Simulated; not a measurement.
# GaSe (GaSe-type monolayer): converging the G0W0 gap

Aim: see how the G0W0 gap of GaSe (GaSe-type monolayer) on PBE moves with empty bands and screening cutoff, and what each rung costs.

Program: an electronic-structure code. Level of theory: G0W0 on PBE, plane waves, PAW. Results are calculated unless marked as measured.

This is a report of a sequence of runs, with most program output left out.

**1. Starting point**

The cell holds 4 atoms: 2 Ga and 2 Se. Cell: a = 3.817 Å, b = 3.817 Å, c = 32.800 Å, α = 90.0°, β = 90.0°, γ = 120.0°. Vacuum lies along c.

The structure was relaxed with PBE. The runs that relaxed it are not among those shown. The default PAW set here is soft_2. Its files were made with PBE. The Coulomb interaction is cut off across the vacuum.

**2. 178 empty bands, screening to 33 eV**

Now the one-shot GW correction: screening in the RPA, then the self-energy of the levels asked for.

The input, input.yaml:

```yaml
crystal:
  lattice:
    - [3.8168490762, 0.0, 0.0]
    - [-1.9084245381, 3.3054882624, 0.0]
    - [0.0, 0.0, 32.8]
  atoms:
    - { symbol: Ga, position: [0.3333333333, 0.6666666667, 0.5376278316] }
    - { symbol: Ga, position: [0.3333333333, 0.6666666667, 0.4623721684] }
    - { symbol: Se, position: [0.6666666667, 0.3333333333, 0.5733198863] }
    - { symbol: Se, position: [0.6666666667, 0.3333333333, 0.4266801137] }
  periodic: [true, true, false]
kpoints:
  mp_grid: { grid: [6, 6, 1] }
hamiltonian:
  xc: pbe
scf:
  occupations: { method: fixed }
gw:
  n_empty_bands: 178
  ecut_chi: 33.0
  qp_bands: [v2, c2]
  qp_kpoints: band_edges
  screening: { model: contour_deformation }
```

The run is started by

```sh
$ dft run input.yaml --threads 3 --pin off --max-ram 92160MiB --backend cuda --events-out ev --progress --plain --runs-dir out --devices 1 --max-vram 13GiB
```

It took 21 s on 1 × NVIDIA H100 80GB HBM3 (shared by 6 runs) with 3 threads of AMD EPYC 7R13 (Zen 3), shared host; peak memory 1.4 GiB; 26 s of CPU time.

Numbers from this step:

```yaml
bands_summed: 207
plane_waves_in_the_screening_matrix: 169
q_points_in_the_mesh: 36
g0w0_gap_on_the_mesh: 3.170 eV
k_of_the_valence_top: 0, 0.1667, 0
k_of_the_conduction_bottom: 0, 0, 0
starting_gap_on_the_mesh: 1.813 eV
z_at_the_valence_top: 0.7589
z_at_the_conduction_bottom: 0.7821
least_direct_g0w0_gap_on_the_computed_points: 3.290 eV
```

The gap on the mesh goes from 1.81 eV to 3.17 eV, a correction of +1.36 eV. Between the two edge states, bare exchange in place of the xc potential would open the gap by 5.79 eV, and correlation takes back 4.43 eV.

**3. 503 empty bands, screening to 66 eV**

Bands and screening cutoff are moved together, since each hides the error of the other.

Changes to input.yaml since step 2:

```diff
@@ -18,4 +18,4 @@
 gw:
-  n_empty_bands: 178
-  ecut_chi: 33.0
+  n_empty_bands: 503
+  ecut_chi: 66.0
   qp_bands: [v2, c2]
```

The job ended after 42 s (1 × NVIDIA H100 80GB HBM3 (shared by 6 runs) with 3 threads; peak memory 2.1 GiB).

Numbers from this step:

```
bands summed                                 : 532
plane waves in the screening matrix          : 541
q-points in the mesh                         : 36
G0W0 gap on the mesh                         : 3.218 eV
k of the valence top                         : 0, 0.1667, 0
k of the conduction bottom                   : 0, 0, 0
starting gap on the mesh                     : 1.813 eV
Z at the valence top                         : 0.7537
Z at the conduction bottom                   : 0.7772
least direct G0W0 gap on the computed points : 3.307 eV
```

Against the run with 6×6×1 mesh, 178 empty bands, screening to 33 eV, the gap moves by +0.05 eV.

**4. 1084 empty bands, screening to 110 eV**

Changes to input.yaml since step 3:

```diff
@@ -17,5 +17,6 @@
   occupations: { method: fixed }
+  convergence: { dr2_threshold: 1.0e-10 }
 gw:
-  n_empty_bands: 503
-  ecut_chi: 66.0
+  n_empty_bands: 1084
+  ecut_chi: 110.0
   qp_bands: [v2, c2]
```

Run time: 56 s. Hardware: 1 × NVIDIA H100 80GB HBM3 (shared by 6 runs) with 3 threads; peak memory 3.8 GiB.

This step gave:

| Property | Result |
| --- | --- |
| bands summed | 1113 |
| plane waves in the screening matrix | 1107 |
| G0W0 gap on the mesh | 3.203 eV |
| k of the valence top | 0, 0.1667, 0 |
| k of the conduction bottom | 0, 0, 0 |
| starting gap on the mesh | 1.813 eV |
| least direct G0W0 gap on the computed points | 3.280 eV |

Against the run with 6×6×1 mesh, 503 empty bands, screening to 66 eV, the gap moves by −0.015 eV.

**5. 1991 empty bands, screening to 165 eV**

Changes to input.yaml since step 4:

```diff
@@ -17,6 +17,5 @@
   occupations: { method: fixed }
-  convergence: { dr2_threshold: 1.0e-10 }
 gw:
-  n_empty_bands: 1084
-  ecut_chi: 110.0
+  n_empty_bands: 1991
+  ecut_chi: 165.0
   qp_bands: [v2, c2]
```

Run time: 3.2 min. Hardware: 1 × NVIDIA H100 80GB HBM3 (shared by 6 runs) with 3 threads; peak memory 7.8 GiB.

This step gave:

| Quantity | Value |
| --- | --- |
| bands summed | 2020 |
| plane waves in the screening matrix | 1905 |
| G0W0 gap on the mesh | 3.177 eV |
| k of the valence top | 0, 0.1667, 0 |
| k of the conduction bottom | 0, 0, 0 |
| starting gap on the mesh | 1.813 eV |
| least direct G0W0 gap on the computed points | 3.249 eV |

Against the run with 6×6×1 mesh, 1084 empty bands, screening to 110 eV, the gap moves by −0.03 eV.

**6. Changing the k mesh: 3×3×1 mesh, 503 empty bands, screening to 66 eV**

Only the mesh changes. It samples the long-range screening, which converges on its own terms. Bands and cutoff differ from the step before, so it is read against an earlier run that matches them.

Changes to input.yaml since step 5:

```diff
@@ -12,3 +12,3 @@
 kpoints:
-  mp_grid: { grid: [6, 6, 1] }
+  mp_grid: { grid: [3, 3, 1] }
 hamiltonian:
@@ -18,4 +18,4 @@
 gw:
-  n_empty_bands: 1991
-  ecut_chi: 165.0
+  n_empty_bands: 503
+  ecut_chi: 66.0
   qp_bands: [v2, c2]
```

The job ended after 15 s (1 × NVIDIA H100 80GB HBM3 (shared by 6 runs) with 3 threads; peak memory 1.6 GiB).

This step gave:

```yaml
bands_summed: 532
plane_waves_in_the_screening_matrix: 541
g0w0_gap_on_the_mesh: 2.702 eV
k_of_the_valence_top: 0, 0, 0
k_of_the_conduction_bottom: 0, 0, 0
starting_gap_on_the_mesh: 1.892 eV
least_direct_g0w0_gap_on_the_computed_points: 2.702 eV
```

Against the run with 6×6×1 mesh, 503 empty bands, screening to 66 eV, the gap moves by −0.52 eV, while the start moved by +0.08 eV. A band edge is found at another k point on this mesh.

**7. Changing the k mesh: 9×9×1 mesh, 503 empty bands, screening to 66 eV**

Changes to input.yaml since step 6:

```diff
@@ -12,3 +12,3 @@
 kpoints:
-  mp_grid: { grid: [3, 3, 1] }
+  mp_grid: { grid: [9, 9, 1] }
 hamiltonian:
```

It took 2.2 min on 1 × NVIDIA H100 80GB HBM3 (shared by 6 runs) with 3 threads; peak memory 2.7 GiB.

Numbers from this step:

```
bands summed                                 : 532
plane waves in the screening matrix          : 541
G0W0 gap on the mesh                         : 3.271 eV
k of the valence top                         : 0, 0.1111, 0
k of the conduction bottom                   : 0, 0, 0
starting gap on the mesh                     : 1.800 eV
least direct G0W0 gap on the computed points : 3.373 eV
```

Against the run with 3×3×1 mesh, 503 empty bands, screening to 66 eV, the gap moves by +0.57 eV, while the start moved by −0.09 eV. A band edge is found at another k point on this mesh.

**8. The runs together**

Times are wall times on 1 × NVIDIA H100 80GB HBM3 (shared by 6 runs) with 3 threads of AMD EPYC 7R13 (Zen 3), shared host, good to a factor of about two.

| mesh | files | frequency | bands summed | cutoff (eV) | start (eV) | G0W0 (eV) | time | host memory (GiB) |
| --- | --- | --- | --- | --- | --- | --- | --- | --- |
| 6×6×1 | default PAW | contour deformation | 207 | 33 | 1.813 | 3.170 | 21 s | 1.4 |
| 6×6×1 | default PAW | contour deformation | 532 | 66 | 1.813 | 3.218 | 42 s | 2.1 |
| 6×6×1 | default PAW | contour deformation | 1113 | 110 | 1.813 | 3.203 | 56 s | 3.8 |
| 6×6×1 | default PAW | contour deformation | 2020 | 165 | 1.813 | 3.177 | 3.2 min | 7.8 |
| 3×3×1 | default PAW | contour deformation | 532 | 66 | 1.892 | 2.702 | 15 s | 1.6 |
| 9×9×1 | default PAW | contour deformation | 532 | 66 | 1.800 | 3.271 | 2.2 min | 2.7 |

How the two edges are built up, in eV (the quasiparticle level is the starting level plus Σx plus Σc less Vxc):

| run | edge | start | Σx | Σc | Vxc | Z | QP |
| --- | --- | --- | --- | --- | --- | --- | --- |
| 207 bands | valence top | -5.81 | -15.98 | 1.70 | -13.93 | 0.76 | -6.17 |
| 207 bands | conduction bottom | -4.00 | -10.19 | -2.73 | -13.92 | 0.78 | -3.00 |
| 532 bands | valence top | -5.81 | -15.98 | 1.38 | -13.93 | 0.75 | -6.49 |
| 532 bands | conduction bottom | -4.00 | -10.19 | -3.00 | -13.92 | 0.78 | -3.27 |
| 1113 bands | valence top | -5.81 | -15.98 | 1.18 | -13.93 | 0.75 | -6.69 |
| 1113 bands | conduction bottom | -4.00 | -10.19 | -3.22 | -13.92 | 0.78 | -3.49 |
| 2020 bands | valence top | -5.81 | -15.98 | 1.06 | -13.93 | 0.75 | -6.81 |
| 2020 bands | conduction bottom | -4.00 | -10.19 | -3.36 | -13.92 | 0.78 | -3.63 |

**9. Results**

| Quantity | Value |
| --- | --- |
| 207 bands, 33 eV | 3.170 eV |
| 532 bands, 66 eV | 3.218 eV |
| 1113 bands, 110 eV | 3.203 eV |
| 2020 bands, 165 eV | 3.177 eV |
| estimated limit in bands and cutoff | 3.15 eV |
| mesh and start | 6×6×1, PBE |

A line in one over the bands through the two highest rungs gives 3.15 eV, −0.03 eV from the top rung; the pair below gives 3.19 eV, in fair agreement. The rungs stand 0.02 eV (207 bands), 0.07 eV (532 bands), 0.06 eV (1113 bands) and 0.03 eV (2020 bands) from it. From 207 to 2020 bands the gap moves by +0.01 eV while the time grows 9.1-fold. Σc changes by −0.64 eV at the valence top and −0.63 eV at the conduction bottom, so the levels themselves move more than the gap between them. On the 3×3×1 mesh in place of 6×6×1 the gap differs by −0.52 eV, of which +0.08 eV is already in the start. On the 9×9×1 mesh in place of 6×6×1 the gap differs by +0.05 eV, of which −0.01 eV is already in the start. The mesh in the plane is coarse for a sheet; gap and any exciton binding can still move on denser ones. The many-body steps are scalar-relativistic: spin-orbit coupling is not in them.

[Paths, hosts, dates, memory and timing lines, banners, echoed tables and standing remarks are left out of the program output.]

[Logs are printed without paths, hosts, clocks, repeated set-up lines and the standing remarks that a program may print on its own settings, such as how far it seeks lower states.]

[Runs of the session that timed out or met a known fault of the program may be left out.]

[Cells called generated may have been cut or substituted from an entry of the Crystallography Open Database or the Materials Project.]

[Hosts, paths, dates, database ids (printed as entryN), source tags and the programs' standing remarks are cut or masked in the printed files.]
